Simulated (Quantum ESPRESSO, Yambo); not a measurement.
An input for Yambo 5.3.0 (MoSeS (2H monolayer (Janus))):

```
HF_and_locXC
gw0
dyson
ppa
em1d
rim_cut
rim_w
RandQpts= 3000000
RandGvec= 100 RL
CUTGeo= "slab z"
RandGvecW= 9 RL
EXXRLvcs= 104 Ry
VXCRLvcs= 416 Ry
Chimod= "HARTREE"
% BndsRnXp
 1 | 80 |
%
NGsBlkXp= 8 Ry
% LongDrXp
 1 | 1 | 0 |
%
% GbndRnge
 1 | 80 |
%
DysSolver= "n"
ExtendOut
PPAPntXp= 27.21138 eV
% QPkrange
 1 | 1 | 21 | 24 |
 12 | 12 | 21 | 24 |
%
```

```sh
OMP_NUM_THREADS=1 mpirun -n 8 yambo -F gw1.in -J gw1 -C gw1 > gw1.log
```

The stored states that it reads are on a 9×9×1 mesh. The cell holds 3 atoms: 1 Mo, 1 S and 1 Se. Cell: a = 3.252 Å, b = 3.252 Å, c = 16.000 Å, α = 90.0°, β = 90.0°, γ = 120.0°. Vacuum lies along c.

Question: Estimate wall time and host memory on 8 MPI ranks of Arm Neoverse V2, shared host.

It took 7.6 min; on shared hardware allow 3.8 min to 15 min. Peak host memory was 8.9 GiB.

The screening grows as filled bands × empty bands × pairs of k points, times the square of the screening basis for the matrix.

[Paths, hosts, dates, memory and timing lines, banners, echoed tables and standing remarks are left out of the program output.]

[Logs are printed without paths, hosts, clocks, repeated set-up lines and the standing remarks that a program may print on its own settings, such as how far it seeks lower states.]

[Runs of the session that timed out or met a known fault of the program may be left out.]

[Hosts, paths, dates, database ids (printed as entryN), source tags and the programs' standing remarks are cut or masked in the printed files.]

[This study's Quantum ESPRESSO runs used version 7.5.]
